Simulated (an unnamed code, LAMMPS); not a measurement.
# Li+ BF4- in propylene carbonate and diethyl carbonate at 400 K (222 atoms): cost and accuracy of settings, part 3 of 3

Aim: see how far forces, energy, pressure and gap of Li+ BF4- in propylene carbonate and diethyl carbonate at 400 K (222 atoms) move when the settings change, and what each change costs. A setting counts as converged where the r.m.s. difference of forces stays under 1 % of the r.m.s. force.

unnamed code; Kohn-Sham DFT, PBE+D4, PAW (set soft_2), plane waves.

The cell: 59 C, 39 O, 106 H, 3 B, 12 F and 3 Li. The network of contacts between molecules at the start is that of the classical potential that made the cell. The density was typed from a rule of thumb and may lie off the real one at this temperature. The Brillouin zone is sampled at Γ only, in a cell whose shortest periodic width is 14 Å.

So far. Step 6 (Dispersion off): Forces differ from the reference by 5.9 meV/Å r.m.s., 0.59 % of their size; the pressure by +0.62 GPa. Step 7 (Functional PBEsol+D4): Forces differ from the reference by 136 meV/Å r.m.s., 13 % of their size; the pressure by -0.75 GPa and the gap by -0.016 eV.

### Step 9. The reference in detail (continued)

Valence density in the bc plane at fractional x = 0.223, with atoms of O and C and H and B and F and Li within 0.2 Å of it. It is the smooth field of the valence electrons, not physical close to the nuclei.

Ten steps, logarithmic in the rise over the least value, from '0' (0 e/Å³) to '9' (10 e/Å³), each cell a mean:
```
246643346532100110000000000000000111111
246643223211000000000000000000011101011
123321111100000000000000000000000000001
011111111112221000000000000000000111100
000124542224553100000111000000001121100
001258874335663200001122100000001121100
001247764333432100001111100000000010000
001123332211111000000111000000000000000
103541101000000000001111110000000011111
113541221110111000001134431000001122322
221123665311233210001246542100011244433
763125998433687420001134321100113344456
984224786434687420000012222110135554458
753111233322233210000012455321235542235
215641246632110100000012455421122221011
107860235531010000000001233234211101010
111210111111123210000111222123234321111
210000000112345311112233454212367532222
210000000134455321124556676311356544443
100000001255555544335655543211122234442
100000001234444566544443221100001123431
111100011111123565433211000000000123321
112211134321113554211100000000000112211
133322356642112332100000000000000011111
```
Columns run along b (13.6 Å), rows up along c (13.6 Å). Atoms in or near the plane, at fractional coordinates: O at (0.15, 0.74), C at (0.42, 0.12), C at (0.56, 0.19), H at (0.26, 0.17), H at (0.39, 0.04), B at (0.91, 0.51), F at (0.00, 0.47), F at (0.18, 0.50), Li at (0.07, 0.35).

Mean Löwdin charges: B +0.88, C -0.01, F -0.38, H +0.20, Li +0.79, O -0.32 e (they miss 1.2 % of the electrons, so they add up to more than the cell's charge).

### Step 10. Local order

These statistics describe the geometry on which the runs were made.

Density 1.14 g/cm³, 11.33 Å³ an atom.

Pair distribution functions g(r), in bins of 0.2 Å:

```tsv
r (Å)	total	H-H	H-C	H-O	H-F	H-B	H-Li
1.00	1.85	0.00	7.30	0.00	0.00	0.00	0.00
1.20	2.12	0.00	6.75	0.00	0.00	0.00	0.00
1.40	1.46	0.00	0.00	0.00	0.00	0.00	0.00
1.60	0.41	0.51	0.00	0.00	0.00	0.00	0.00
1.80	0.91	3.84	0.05	0.00	0.00	0.00	0.00
2.00	0.57	0.23	0.54	1.58	0.00	0.00	0.00
2.20	1.72	0.88	3.20	1.35	0.00	0.00	0.00
2.40	0.97	1.42	0.30	0.68	0.54	0.00	0.52
2.60	0.83	1.31	0.45	1.47	1.05	0.00	0.00
2.80	0.67	0.75	0.74	1.28	0.39	0.00	0.00
3.00	0.75	1.15	0.66	0.83	1.03	0.69	0.36
3.20	0.76	0.74	0.88	1.14	0.30	0.32	0.00
3.40	0.89	0.68	0.87	1.11	0.88	1.35	0.83
3.60	0.91	0.84	0.99	1.05	0.61	0.95	0.97
3.80	0.96	0.84	0.94	1.17	0.87	1.74	0.23
4.00	1.04	1.07	0.95	1.09	1.36	1.38	1.17
4.20	1.01	0.86	1.02	1.03	0.93	0.53	1.45
4.40	1.02	1.01	0.92	1.12	0.85	0.66	1.46
4.60	1.04	0.94	1.00	1.25	0.70	1.17	0.88
4.80	1.04	0.93	1.06	1.06	0.89	1.36	0.68
5.00	1.03	1.03	1.23	0.97	0.82	0.51	0.51
5.20	1.04	1.05	1.09	1.07	0.76	1.06	0.69
5.40	1.00	0.82	1.06	1.08	1.27	0.98	1.19
5.60	1.09	1.20	1.10	0.88	1.13	0.70	1.60
5.80	1.04	1.06	1.04	0.85	0.91	1.02	1.03
6.00	1.07	1.08	1.15	1.08	1.04	0.61	1.31
6.20	0.99	1.02	1.02	1.03	1.03	0.81	1.31
6.40	1.04	1.09	1.02	1.13	0.94	0.92	1.47
```

Bonds by pair of elements; cutoffs follow the first minimum of g(r), held within bounds set by covalent radii, and pairs that aren't listed don't count as bonded:

```tsv
pair A-B	cutoff (Å)	bonds	mean length (Å)	spread (Å)	shortest (Å)	B about A	A about B
H-C	1.34	106	1.1	0.032	1.03	1	1.80
C-C	1.85	26	1.52	0.031	1.46	0.881	0.881
C-O	1.73	65	1.36	0.083	1.19	1.10	1.67
O-Li	2.48	6	1.96	0.072	1.87	0.154	2
F-B	1.72	12	1.42	0.017	1.38	1	4
F-Li	2.33	7	2.04	0.127	1.88	0.583	2.33
```

How many atoms have how many bonded neighbours:

```tsv
element	mean	1	2	3	4	5
B	4	0	0	0	3	0
C	3.78	0	0	13	46	0
F	1.58	6	5	1	0	0
H	1	106	0	0	0	0
Li	4.33	0	0	0	2	1
O	1.82	7	32	0	0	0
```

Bond angles (no mean is given where the spread exceeds 20°):

```tsv
angle	count	mean (°)	spread (°)
C-C-H	112	110	5.1
H-C-H	80	108	4.9
H-C-O	46	110	4.6
O-C-O	39	120	8.2
C-C-O	32	107	4.1
```

Bond length by coordination (bonds to H left out):

```tsv
element	coordination	atoms	mean bond length (Å)
C	3	13	1.31
C	4	46	1.49
F	1	6	1.42
F	2	5	1.72
F	3	1	1.86
Li	4	2	2.04
Li	5	1	1.95
O	1	7	1.22
O	2	32	1.43
```

Rings of the network by King's shortest-path rule, up to 12 atoms, one path for each pair of neighbours; H, halogens, alkali and alkaline-earth atoms are left out, and the last column divides by all other atoms, bonded or not:

```tsv
ring size (atoms)	rings	per network atom
5	6	0.059
```

By these cutoffs all B atoms have 4, 78 % of C atoms have 4, 50 % of F atoms have 1 and all H atoms have 1 bonded neighbour. The C-C-H angle averages 110° with a spread of 5°. All rings counted have 5 atoms.

A closer look about O184, picked at random: 8 atoms, nearest first, numbered in the order of the input, with positions taken from that point.

```tsv
atom	x	y	z	distance (Å)	bonds	Löwdin charge (e)	Fx	Fy	Fz (eV/Å)
O184	0.00	0.00	0.00	0.00	1	-0.42	-1.72	2.06	-0.67
C183	-0.64	1.04	-0.25	1.25	3	0.70	2.57	-2.28	0.47
O185	-0.03	2.13	-0.83	2.28	2	-0.28	-0.33	0.00	0.89
O182	-1.93	1.27	0.04	2.31	2	-0.26	0.26	-0.78	-0.47
H87	-1.16	-1.24	-2.22	2.79	1	0.20	0.43	0.77	0.17
H30	1.24	-2.62	-0.40	2.92	1	0.17	0.63	-0.19	-0.59
H203	2.79	0.02	1.49	3.17	1	0.22	-1.02	0.80	-1.83
H28	1.12	-1.53	-2.60	3.22	1	0.21	-0.32	0.97	0.22
```

The column of bonds counts only the pairs H-C within 1.34 Å, C-C within 1.85 Å, C-O within 1.73 Å, O-Li within 2.48 Å, F-B within 1.72 Å, F-Li within 2.33 Å; other neighbours, such as metal atoms beside each other in a compound, aren't counted, and periodic images can show an atom twice.

### Step 11. Outcome

| Item | Value |
| --- | --- |
| free energy per atom | -222.5984 eV/atom |
| pressure | 0.7768 GPa |
| r.m.s. force component | 1.011 eV/Å |
| gap (highest filled to lowest empty level) | 4.923 eV |
| wall time of the 5 DFT runs | 8.6 min |

No finished run tests a higher cutoff or a denser k-mesh on its own, so convergence there is open. Of the numerical variants, support functions low (0.58 %) stays within 1 % of the reference; cutoff 200 eV (79 %) lies over 1 %. Among the changes of functional, dispersion, potentials or spin set against this reference, functional PBEsol+D4 moves the forces most, by 136 meV/Å r.m.s. (13 %). At 222 atoms the run with support functions low takes roughly 4.0 times the time of plane waves (whose run also made extra analyses, so the like-for-like ratio is larger), in 15 SCF cycles against 11. Differences between support functions and plane waves include what basis error the plane-wave run still has.

The highest filled and lowest empty levels differ by 4.92 eV (at Γ alone); a semilocal functional tends to put such gaps too low. In a disordered cell it changes from sample to sample and from frame to frame. By these cutoffs all B atoms have 4, 78 % of C atoms have 4, 50 % of F atoms have 1 and all H atoms have 1 bonded neighbour.

**Limits.** The force components of 1.0 eV/Å r.m.s. come partly from thermal motion and partly from the difference between the classical potential and DFT, above all in bond lengths inside molecules. The pressure of a single frame lacks the kinetic term.

Wall times in the study that this comes from, which may hold more runs than are used here (Li3B3H106C59O39F12, 222 atoms), on shared hosts:

| program | run | level | k-mesh | cutoff | hardware | wall time |
| --- | --- | --- | --- | --- | --- | --- |
| unnamed code | SCF and DOS | PBE+D4 | 1×1×1 | 420 eV | 4 threads of Arm Neoverse V2 | 70 s |
| unnamed code | SCF and DOS (altered settings) | PBE+D4 | 1×1×1 | 200 eV | 4 threads of Arm Neoverse V2 | 30 s |
| unnamed code | SCF and DOS | PBE+D4, low-accuracy support functions | 1×1×1 | 420 eV | 4 threads of Arm Neoverse V2 | 4.6 min |
| unnamed code | SCF and DOS | PBE | 1×1×1 | 420 eV | 4 threads of Arm Neoverse V2 | 67 s |
| unnamed code | SCF and DOS | PBEsol+D4 | 1×1×1 | 420 eV | 4 threads of Arm Neoverse V2 | 73 s |

[Logs are printed without paths, hosts, clocks, repeated set-up lines and the standing remarks that a program may print on its own settings, such as how far it seeks lower states.]

[Hosts, paths, dates, database ids (printed as entryN), source tags and the programs' standing remarks are cut or masked in the printed files.]
